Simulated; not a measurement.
## The 2H-WSeTe monolayer under a gate

How does the 2H-WSeTe monolayer take up charge from its gate?

Main program and level: unnamed code; plane-wave DFT, PBE-D3(BJ), built-in PAW, in the first sound run; inputs show where later runs differ.

## (1) Starting point

The cell holds 3 atoms: 1 Te, 1 W and 1 Se. Cell: a = 3.435 Å, b = 3.435 Å, c = 38.758 Å, α = 90.0°, β = 90.0°, γ = 120.0°. Vacuum lies along c.

## (2) Relaxation

The starting cell is a guess, so the in-plane lattice and the atoms are relaxed first, with the slab cut off from its images along the normal.

The input, input.yaml:

```yaml
crystal:
  lattice:
    - [3.435, 0.0, 0.0]
    - [-1.7175, 2.974797262, 0.0]
    - [0.0, 0.0, 38.7575467564]
  atoms:
    - { symbol: Te, position: [0.3333333333, 0.6666666667, 0.4502348951] }
    - { symbol: W, position: [0.0, 0.0, 0.5033325073] }
    - { symbol: Se, position: [0.3333333333, 0.6666666667, 0.5497651049] }
  periodic: [true, true, false]
kpoints:
  mp_grid: { grid: [12, 12, 1] }
hamiltonian:
  xc: pbe
  dispersion: d3bj
scf:
  occupations: { method: fermi_dirac, width: 0.05 }
  convergence: { dr2_threshold: 1.0e-09 }
relax:
  f_tol: 0.004
  max_steps: 90
  cell: {}
output:
  write_potential: true
  write_density: true
  volumetric_format: npy
```

The run is started by

```sh
dft run input.yaml --threads 4 --pin off --max-ram 16384MiB --backend cpu --events-out ev --progress --plain --runs-dir out
```

Numbers of over 12 decimals in the logs are rounded to 6 here.

The program printed:

```text
Warning: relax.cell: scf.convergence.dr2_threshold = 1e-9 eV is looser than the 1.56224286292e-10 eV advised for a relaxation that steers and ends on the stress (1e-10 eV for each atom of the cell: 3, times the square of relax.cell.stress_2d_tol = 0.05 N/m over 13.9 Å (the atoms' height at the walk's start and 5 Å past either face), 3.608e-2 GPa, over a crystal's default 0.05). What an SCF threshold leaves in a stress goes as its square root, and in the free energy as the threshold itself, and one threshold admits the most on a small cell: [figures from the program's tests cut] Set scf.convergence.dr2_threshold to 1.56224286292e-10 eV or tighter. [rest of the remark cut]
Engine: dft, aarch64-unknown-linux-gnu
Pseudopotentials: kind: paw
Pseudopotential: Te, paw, valence charge 16, recommended cutoff 420 eV (normal), Te.paw
Pseudopotential: W, paw, valence charge 14, recommended cutoff 420 eV (normal), W.paw
Pseudopotential: Se, paw, valence charge 16, recommended cutoff 420 eV (normal), Se.paw
Functional definition: PBE
  parameter kappa = 0.804
  parameter beta = 0.066725
  exchange = pbe_x(kappa = kappa, mu = beta*pi^2/3)
  correlation = pbe_c(beta = beta)
Crystal: 3 atoms, lattice volume = 396.041 Å³
Basis set: ecut = 420 eV, 7713 PW (Γ), exchange–correlation on 48×48×540 points (8 copies of the dense FFT grid, shifted against one another)
Bands: 28, of which v1, the nominal top of the filled ones, is band 23 counted from 1 (22 counted from 0)
Symmetry: 6 space group operations
Space group: P3m1 (ITA 156), of the structure as read, at distance tolerance 7.3e-5 Å
k-points: 19 of 144 (time reversal used)
Non-local potential: Te, projectors of the file, l = 0: 2, l = 1: 2, l = 2: 2, l = 3: 2
Non-local potential: W, projectors of the file, l = 0: 3, l = 1: 2, l = 2: 2, l = 3: 1
Non-local potential: Se, projectors of the file, l = 0: 2, l = 1: 2, l = 2: 3, l = 3: 1
PAW form: soft (Blöchl's): semilocal exchange-correlation on the pseudo side does not see the compensation charge
PAW one-centre angular grid: Te, 590 points (default); XC on 64 Gauss nodes
PAW one-centre angular grid: W, 590 points (default); XC on 64 Gauss nodes
PAW one-centre angular grid: Se, 590 points (default); XC on 64 Gauss nodes
Initial density: superposition of atomic densities (neutral atoms: chi_scale 0, normalization atom), corrected by the library's trained network
Initial wavefunctions: pseudopotential atomic-orbital guess
Functional: x = pbe(κ = 0.804, μ = 0.219515), c = pbe(β = 0.066725)
SCF iter   1: F=—  HF=-22835.305896 eV  |F-HF|=—  |Δ(HF+E_count)|=         —  Δρ=2.16e-3  dr2=3.02e-2  ethr=1.77e-3  ⟨swp⟩=14.3  Hψ=3688  notcnv=0
preconditioner: auto → Resta (q_TF=auto, 1.906 Å⁻¹)  ε∞=2.1  [insulator: Δε(μ)=1.043 eV  Ē_g=7.470 eV  σ=0.050 eV  W_gap=1.00  n_scr=22 (ndim 8)  ℏωp=7.9 eV  f_vac=0.795  D(μ)=0.00/eV (n_scr^D=0)  ε∞_Penn≈2.1  vacuum switching on, ρ_ref=4.0e-3 e/Å³]
SCF iter   2: F=—  HF=-22835.315443 eV  |F-HF|=—  |Δ(HF+E_count)|=   9.55e-3  Δρ=1.67e-3  dr2=9.80e-2  ethr=6.56e-5  ⟨swp⟩=3.9  Hψ=1330  notcnv=0  defer=3
SCF iter   3: F=—  HF=-22835.311197 eV  |F-HF|=—  |Δ(HF+E_count)|=   4.25e-3  Δρ=1.04e-3  dr2=2.92e-2  ethr=6.56e-5  ⟨swp⟩=3.3  Hψ=833  notcnv=0  defer=3
SCF iter   4: F=—  HF=-22835.311259 eV  |F-HF|=—  |Δ(HF+E_count)|=   6.28e-5  Δρ=7.95e-4  dr2=7.88e-3  ethr=6.34e-5  ⟨swp⟩=2.7  Hψ=727  notcnv=0  defer=3
SCF iter   5: F=—  HF=-22835.310743 eV  |F-HF|=—  |Δ(HF+E_count)|=   5.16e-4  Δρ=2.14e-4  dr2=2.64e-4  ethr=1.71e-5  ⟨swp⟩=2.3  Hψ=699  notcnv=0  defer=3
SCF iter   6: F=—  HF=-22835.310811 eV  |F-HF|=—  |Δ(HF+E_count)|=   6.79e-5  Δρ=6.06e-5  dr2=1.35e-5  ethr=5.74e-7  ⟨swp⟩=3.4  Hψ=996  notcnv=0  defer=3
SCF iter   7: F=—  HF=-22835.310825 eV  |F-HF|=—  |Δ(HF+E_count)|=   1.40e-5  Δρ=1.84e-5  dr2=1.39e-6  ethr=2.94e-8  ⟨swp⟩=2.9  Hψ=908  notcnv=0  defer=3
SCF iter   8: F=—  HF=-22835.310753 eV  |F-HF|=—  |Δ(HF+E_count)|=   7.29e-5  Δρ=4.08e-6  dr2=7.05e-8  ethr=3.03e-9  ⟨swp⟩=3.5  Hψ=1204  notcnv=0  defer=3
SCF iter   9: F=—  HF=-22835.310753 eV  |F-HF|=—  |Δ(HF+E_count)|=   1.80e-7  Δρ=1.24e-6  dr2=8.40e-9  ethr=1.53e-10  ⟨swp⟩=3.6  Hψ=1151  notcnv=0  defer=3
SCF iter  10: F=-22835.310753 eV  HF=-22835.310753 eV  |F-HF|=1.80e-9  |Δ(HF+E_count)|=   7.23e-9  Δρ=2.89e-7  dr2=3.41e-10  ethr=2.17e-12  ⟨swp⟩=12.2  Hψ=5072  notcnv=0
SCF 1 converged in 10 iterations: F = -22835.310753 eV  dr2 = 3.41e-10
  Residual-converged pass: ⟨swp⟩=1.2  Hψ=616  notcnv=0  max |occ|·‖R‖ = 6.9e-9 eV (tolerance 1.0e-8 eV)  dr2=3.41e-10  dr2_onsite=2.71e-11  max |Δocc| = 4.1e-15
  greatest PAW one-centre occupation: 1.000 electrons in one spin orbital (limit 2), on the Se atom at site 2 (counted from 0), in its partial waves of l = 2
relax step   1: F+E_penalty+E_count = -22835.31075271 eV  Δ(F+E_penalty+E_count) = +0.000e0 eV  max|allowed force component| = 2.352e0 eV/Å  Δτ_max = 0.0000 Å  P = -5.959 N/m  Ω = 396.041 Å³  fix = [c, alpha, beta]  reactions: c -0.000 N/m  (10 SCF iters, accepted)
Crystal: 3 atoms, lattice volume = 391.806 Å³
Basis set: ecut = 420 eV, 7665 PW (Γ), exchange–correlation on 48×48×540 points (8 copies of the dense FFT grid, shifted against one another)
Initial density: handed on by an earlier stage of this run
Initial wavefunctions: those handed on with the density
iter 1 solved again at ethr=7.04e-4 eV; its pass at ethr=3.10e-3 eV (dr2=3.24e-1 eV) is discarded
SCF iter   1: F=—  HF=-22835.828001 eV  |F-HF|=—  |Δ(HF+E_count)|=         —  Δρ=6.48e-3  dr2=3.27e-1  ethr=7.04e-4  ⟨swp⟩=2.0  Hψ=3967  notcnv=0
preconditioner: auto → Resta (q_TF=auto, 1.909 Å⁻¹)  ε∞=2.0  [insulator: Δε(μ)=1.278 eV  Ē_g=8.088 eV  σ=0.050 eV  W_gap=1.00  n_scr=22 (ndim 8)  ℏωp=8.0 eV  f_vac=0.806  D(μ)=0.00/eV (n_scr^D=0)  ε∞_Penn≈2.0  vacuum switching on, ρ_ref=4.7e-3 e/Å³]
SCF iter   2: F=—  HF=-22835.841546 eV  |F-HF|=—  |Δ(HF+E_count)|=   1.35e-2  Δρ=5.46e-3  dr2=5.20e-1  ethr=7.04e-4  ⟨swp⟩=4.3  Hψ=1037  notcnv=0
SCF iter   3: F=—  HF=-22835.781420 eV  |F-HF|=—  |Δ(HF+E_count)|=   6.01e-2  Δρ=2.23e-3  dr2=3.63e-2  ethr=7.04e-4  ⟨swp⟩=4.0  Hψ=1130  notcnv=0  defer=3
SCF iter   4: F=—  HF=-22835.780611 eV  |F-HF|=—  |Δ(HF+E_count)|=   8.09e-4  Δρ=1.29e-3  dr2=4.36e-2  ethr=7.90e-5  ⟨swp⟩=3.5  Hψ=969  notcnv=0  defer=4
SCF iter   5: F=—  HF=-22835.776947 eV  |F-HF|=—  |Δ(HF+E_count)|=   3.66e-3  Δρ=4.13e-4  dr2=4.30e-4  ethr=7.90e-5  ⟨swp⟩=3.1  Hψ=896  notcnv=0  defer=4
SCF iter   6: F=—  HF=-22835.776829 eV  |F-HF|=—  |Δ(HF+E_count)|=   1.17e-4  Δρ=1.24e-4  dr2=1.76e-4  ethr=9.34e-7  ⟨swp⟩=4.3  Hψ=1141  notcnv=0  defer=4
[...]
SCF 2 converged in 11 iterations: F = -22835.776718 eV  dr2 = 4.83e-10
relax step   2: F+E_penalty+E_count = -22835.77671833 eV  Δ(F+E_penalty+E_count) = -4.660e-1 eV  max|allowed force component| = 3.713e-1 eV/Å  Δτ_max = 0.1975 Å  P = -0.219 N/m  Ω = 391.806 Å³  energy of the carried Pulay correction = +1.314e-4 eV  fix = [c, alpha, beta]  reactions: c -0.000 N/m  (11 SCF iters, accepted)
Crystal: 3 atoms, lattice volume = 387.034 Å³
Basis set: ecut = 420 eV, 7593 PW (Γ), exchange–correlation on 48×48×540 points (8 copies of the dense FFT grid, shifted against one another)
iter 1 solved again at ethr=4.97e-6 eV; its pass at ethr=3.10e-3 eV (dr2=2.29e-3 eV) is discarded
SCF iter   1: F=—  HF=-22835.785164 eV  |F-HF|=—  |Δ(HF+E_count)|=         —  Δρ=7.52e-4  dr2=2.21e-3  ethr=4.97e-6  ⟨swp⟩=3.4  Hψ=4178  notcnv=0
preconditioner: auto → Resta (q_TF=auto, 1.913 Å⁻¹)  ε∞=2.0  [insulator: Δε(μ)=1.477 eV  Ē_g=8.142 eV  σ=0.050 eV  W_gap=1.00  n_scr=22 (ndim 8)  ℏωp=8.0 eV  f_vac=0.802  D(μ)=0.00/eV (n_scr^D=0)  ε∞_Penn≈2.0  vacuum switching on, ρ_ref=4.8e-3 e/Å³]
SCF iter   2: F=—  HF=-22835.784664 eV  |F-HF|=—  |Δ(HF+E_count)|=   4.99e-4  Δρ=3.36e-4  dr2=5.74e-4  ethr=4.81e-6  ⟨swp⟩=3.7  Hψ=964  notcnv=0
SCF iter   3: F=—  HF=-22835.784801 eV  |F-HF|=—  |Δ(HF+E_count)|=   1.37e-4  Δρ=2.62e-4  dr2=2.22e-3  ethr=1.25e-6  ⟨swp⟩=3.6  Hψ=944  notcnv=0  recentre
SCF iter   4: F=—  HF=-22835.784623 eV  |F-HF|=—  |Δ(HF+E_count)|=   1.79e-4  Δρ=1.01e-4  dr2=7.61e-5  ethr=1.25e-6  ⟨swp⟩=2.5  Hψ=678  notcnv=0
SCF iter   5: F=—  HF=-22835.784622 eV  |F-HF|=—  |Δ(HF+E_count)|=   8.42e-7  Δρ=6.05e-5  dr2=5.67e-5  ethr=1.65e-7  ⟨swp⟩=3.4  Hψ=885  notcnv=0
SCF iter   6: F=—  HF=-22835.784615 eV  |F-HF|=—  |Δ(HF+E_count)|=   6.88e-6  Δρ=1.66e-5  dr2=9.38e-7  ethr=1.23e-7  ⟨swp⟩=2.5  Hψ=667  notcnv=0
SCF iter   7: F=—  HF=-22835.784542 eV  |F-HF|=—  |Δ(HF+E_count)|=   7.30e-5  Δρ=5.81e-6  dr2=2.44e-7  ethr=2.04e-9  ⟨swp⟩=3.5  Hψ=1100  notcnv=0
SCF iter   8: F=—  HF=-22835.784542 eV  |F-HF|=—  |Δ(HF+E_count)|=   3.70e-9  Δρ=2.00e-6  dr2=1.30e-8  ethr=5.30e-10  ⟨swp⟩=3.3  Hψ=963  notcnv=0
SCF iter   9: F=-22835.784542 eV  HF=-22835.784542 eV  |F-HF|=2.64e-9  |Δ(HF+E_count)|=   2.06e-8  Δρ=3.71e-7  dr2=5.51e-10  ethr=2.17e-12  ⟨swp⟩=12.6  Hψ=5101  notcnv=0
SCF 3 converged in 9 iterations: F = -22835.784542 eV  dr2 = 5.51e-10
relax step   3: F+E_penalty+E_count = -22835.78454198 eV  Δ(F+E_penalty+E_count) = -7.824e-3 eV  max|allowed force component| = 7.041e-2 eV/Å  Δτ_max = 0.0308 Å  P = -0.129 N/m  Ω = 387.034 Å³  energy of the carried Pulay correction = +2.812e-4 eV  fix = [c, alpha, beta]  reactions: c -0.000 N/m  (9 SCF iters, accepted)
[...]
relax step   4: F+E_penalty+E_count = -22835.78479702 eV  Δ(F+E_penalty+E_count) = -2.550e-4 eV  max|allowed force component| = 3.511e-3 eV/Å  Δτ_max = 0.0041 Å  P = +0.010 N/m  Ω = 387.016 Å³  energy of the carried Pulay correction = +2.817e-4 eV  fix = [c, alpha, beta]  reactions: c +0.000 N/m  (9 SCF iters, accepted)
Initial wavefunctions: pseudopotential atomic-orbital guess (no wavefunctions were taken with the density)
iter 1 solved again at ethr=1.27e-7 eV; its pass at ethr=3.10e-3 eV (dr2=5.82e-5 eV) is discarded
SCF iter   1: F=—  HF=-22835.784560 eV  |F-HF|=—  |Δ(HF+E_count)|=         —  Δρ=1.52e-5  dr2=1.26e-7  ethr=1.27e-7  ⟨swp⟩=6.7  Hψ=6309  notcnv=0
preconditioner: auto → Resta (q_TF=auto, 1.913 Å⁻¹)  ε∞=2.0  [insulator: Δε(μ)=1.481 eV  Ē_g=8.147 eV  σ=0.050 eV  W_gap=1.00  n_scr=22 (ndim 8)  ℏωp=8.0 eV  f_vac=0.803  D(μ)=0.00/eV (n_scr^D=0)  ε∞_Penn≈2.0  vacuum switching on, ρ_ref=4.8e-3 e/Å³]
SCF iter   2: F=—  HF=-22835.784475 eV  |F-HF|=—  |Δ(HF+E_count)|=   8.53e-5  Δρ=7.78e-6  dr2=4.24e-8  ethr=2.75e-10  ⟨swp⟩=4.6  Hψ=1477  notcnv=0
SCF iter   3: F=—  HF=-22835.784475 eV  |F-HF|=—  |Δ(HF+E_count)|=   4.74e-8  Δρ=3.22e-6  dr2=1.26e-7  ethr=9.22e-11  ⟨swp⟩=3.0  Hψ=1123  notcnv=0
SCF iter   4: F=—  HF=-22835.784475 eV  |F-HF|=—  |Δ(HF+E_count)|=   1.46e-8  Δρ=1.20e-6  dr2=6.95e-9  ethr=9.22e-11  ⟨swp⟩=3.2  Hψ=851  notcnv=0
SCF iter   5: F=—  HF=-22835.784475 eV  |F-HF|=—  |Δ(HF+E_count)|=  8.55e-10  Δρ=5.79e-7  dr2=6.30e-9  ethr=1.51e-11  ⟨swp⟩=3.0  Hψ=770  notcnv=0
SCF iter   6: F=-22835.784475 eV  HF=-22835.784475 eV  |F-HF|=2.18e-10  |Δ(HF+E_count)|=  3.17e-10  Δρ=2.64e-7  dr2=3.44e-10  ethr=2.17e-12  ⟨swp⟩=15.8  Hψ=4709  notcnv=0
SCF 5 converged in 6 iterations: F = -22835.784475 eV  dr2 = 3.44e-10
relax step   5: F+E_penalty+E_count = -22835.78447459 eV  Δ(F+E_penalty+E_count) = +3.224e-4 eV  max|allowed force component| = 3.514e-3 eV/Å  Δτ_max = 0.0000 Å  P = +0.012 N/m  Ω = 387.016 Å³  fix = [c, alpha, beta]  reactions: c +0.000 N/m  stress off target by 1.22e-2 N/m on what of the cell is left free  SCF on the basis re-selected at this cell (its energy is not comparable with the rows above)  (6 SCF iters)
basis re-selected at this cell: Δ(F+E_penalty+E_count) = +3.224e-4 eV, ΔP = +0.002 N/m vs the last step (what re-selecting the basis moved, of the pressure what is left beyond the Pulay correction that the steps carried, after the strain that the cell walked since its last selection, with what the two solves' SCF thresholds leave and, on support functions, any second-order correction that the steps lacked; it is no m [...]
SCF converged after 6 iterations
Free energy (F): -22835.784475 eV
Harris-Foulkes:  -22835.784475 eV  (|F-HF|=2.18e-10)
Internal energy: -22835.784475 eV  (E = F + TS)
E sigma→0 (E₀):  -22835.784475 eV
Entropy (-TS):   -0.000000 eV (-0.000 meV/atom)
Fermi energy:    -4.201545 eV
--- Per-component energies (eV) ---
  E_band       = -1530.121381
  E_kinetic    = 751.047354
  E_local      = -155758.649795  (includes V_loc(G=0)·N_el)
  E_nonlocal   = -903.962833
  E_hartree    = 77555.486996
  E_xc         = -495.961452
  E_vxc        = -441.880365  (∫ρ·V_xc dr)
  E_paw        = -15137.151395  (= ΣΔE_a)
  E_vpaw       = -287.648837  (= ΣTr[D̂ρ^β])
  E_aug_tail   = -0.000825  (compensation charges beyond the density's cutoff)
  E_ewald      = 71154.498135
  E_disp       = -1.090659  (pairwise vdW)
  E_smearing   = -0.000000  (= −TS)
  E_closure    = -0.000000  (closes the sum)
  Σ components = -22835.784475   (vs F -22835.784475, Δ=0.00e0)
--- Forces (eV/Å), atoms counted from 1 ---
  atom   1  Te    -0.00000000    -0.00000000    -0.00263874
  atom   2  W      0.00000000     0.00000000     0.00351278
  atom   3  Se    -0.00000000    -0.00000000    -0.00087895
  max |Σ_I F_I| component: 4.91e-6 eV/Å
--- 2D stress c σ (N/m, compression-positive) ---
        0.012229       0.000000       0.000000
        0.000000       0.012229      -0.000000
        0.000000      -0.000000       0.000000
  P = ½ c Tr σ = 0.0122 N/m
--- Band table (eV; the first three rows and the last of 19) ---
  k-point 0: bands = [... 19 lower, -7.0396, -5.6779, -5.6779, -5.1888, -1.9763, -1.9763, -1.1616, -1.1616, ... 1 higher]
  k-point 1: bands = [... 19 lower, -6.9804, -5.8260, -5.8037, -5.1803, -2.2610, -1.9340, -1.7659, -1.2490, ... 1 higher]
  k-point 2: bands = [... 19 lower, -6.8959, -6.1676, -6.0070, -5.3294, -2.7806, -2.3344, -2.1069, -1.1820, ... 1 higher]
  k-point 18: bands = [... 19 lower, -8.3141, -8.1835, -6.9887, -4.9008, -3.4156, -2.5107, -1.6140, -0.1668, ... 1 higher]
  the weakly bound empty levels are not read free of the cell's end (no_gap_told)
--- Relaxed structure (4 steps of the walk, 4 accepted, 1 SCFs on fresh bases) ---
  F+E_penalty+E_count = -22835.78447459 eV   max|allowed force component| = 3.514e-3 eV/Å   (the final SCF, on the basis selected at the relaxed cell)
  cell:  # Å, volume = 387.0156 Å³
    - [3.395633, 0, 0]
    - [-1.697817, 2.940705, 0]
    - [0, 0, 38.7575467564]
  atoms:
    - { symbol: Te, position: [0.333333, 0.666667, 0.454717] }
    - { symbol: W, position: [-1.1052346606014663e-19, -3.700743415524894e-17, 0.503256] }
    - { symbol: Se, position: [0.333333, 0.666667, 0.545359] }
```

It took 30 s on 4 threads of Arm Neoverse V1, shared host; peak memory 0.78 GiB; 1.9 min of CPU time.

Step by step:

| step | energy less that of the first step (eV) | largest force component (eV/Å) | volume (Å³) |
| --- | --- | --- | --- |
| 1 | 0.0000 | 2.3524 | 396.04 |
| 2 | -0.4660 | 0.3713 | 391.81 |
| 3 | -0.4738 | 0.0704 | 387.03 |
| 4 | -0.4740 | 0.0035 | 387.02 |
| 5* | -0.4737 | 0.0035 | 387.02 |

Relaxation steps marked * repeat the geometry before them on a plane-wave basis chosen anew for their cell, so energy and pressure can jump there.

The run keeps the 6 symmetry operations that it works with, so distortions that break them were not tested.

| cell as run | before | after | change |
| --- | --- | --- | --- |
| a (Å) | 3.435 | 3.396 | -1.1 % |
| b (Å) | 3.435 | 3.396 | -1.1 % |

The atoms that moved most (Å, along periodic axes as changes of fractional coordinates times the final cell, across vacuum about the mean position):

| atom | dx | dy | dz | length |
| --- | --- | --- | --- | --- |
| Te1 | 0.000 | 0.000 | 0.174 | 0.174 |
| Se3 | 0.000 | 0.000 | -0.171 | 0.171 |

Final coordinates:

```xyz
3
Lattice="3.3956 0.0000 0.0000 -1.6978 2.9407 0.0000 0.0000 0.0000 38.7575" Properties=species:S:1:pos:R:3
Te    0.0000    1.9605   17.6237
W     0.0000    0.0000   19.5050
Se    0.0000    1.9605   21.1368
```

The lattice constant a goes from 3.435 to 3.396 Å.

(Continued in part 2 of 3.)

[Logs are printed without paths, hosts, clocks, repeated set-up lines and the standing remarks that a program may print on its own settings, such as how far it seeks lower states.]

[Hosts, paths, dates, database ids (printed as entryN), source tags and the programs' standing remarks are cut or masked in the printed files.]

[Maps of the electrostatic potential energy from the program leave out the sawtooth potential of an applied field or a dipole correction, so their vacuum need not be flat; planar profiles and work functions include it.]
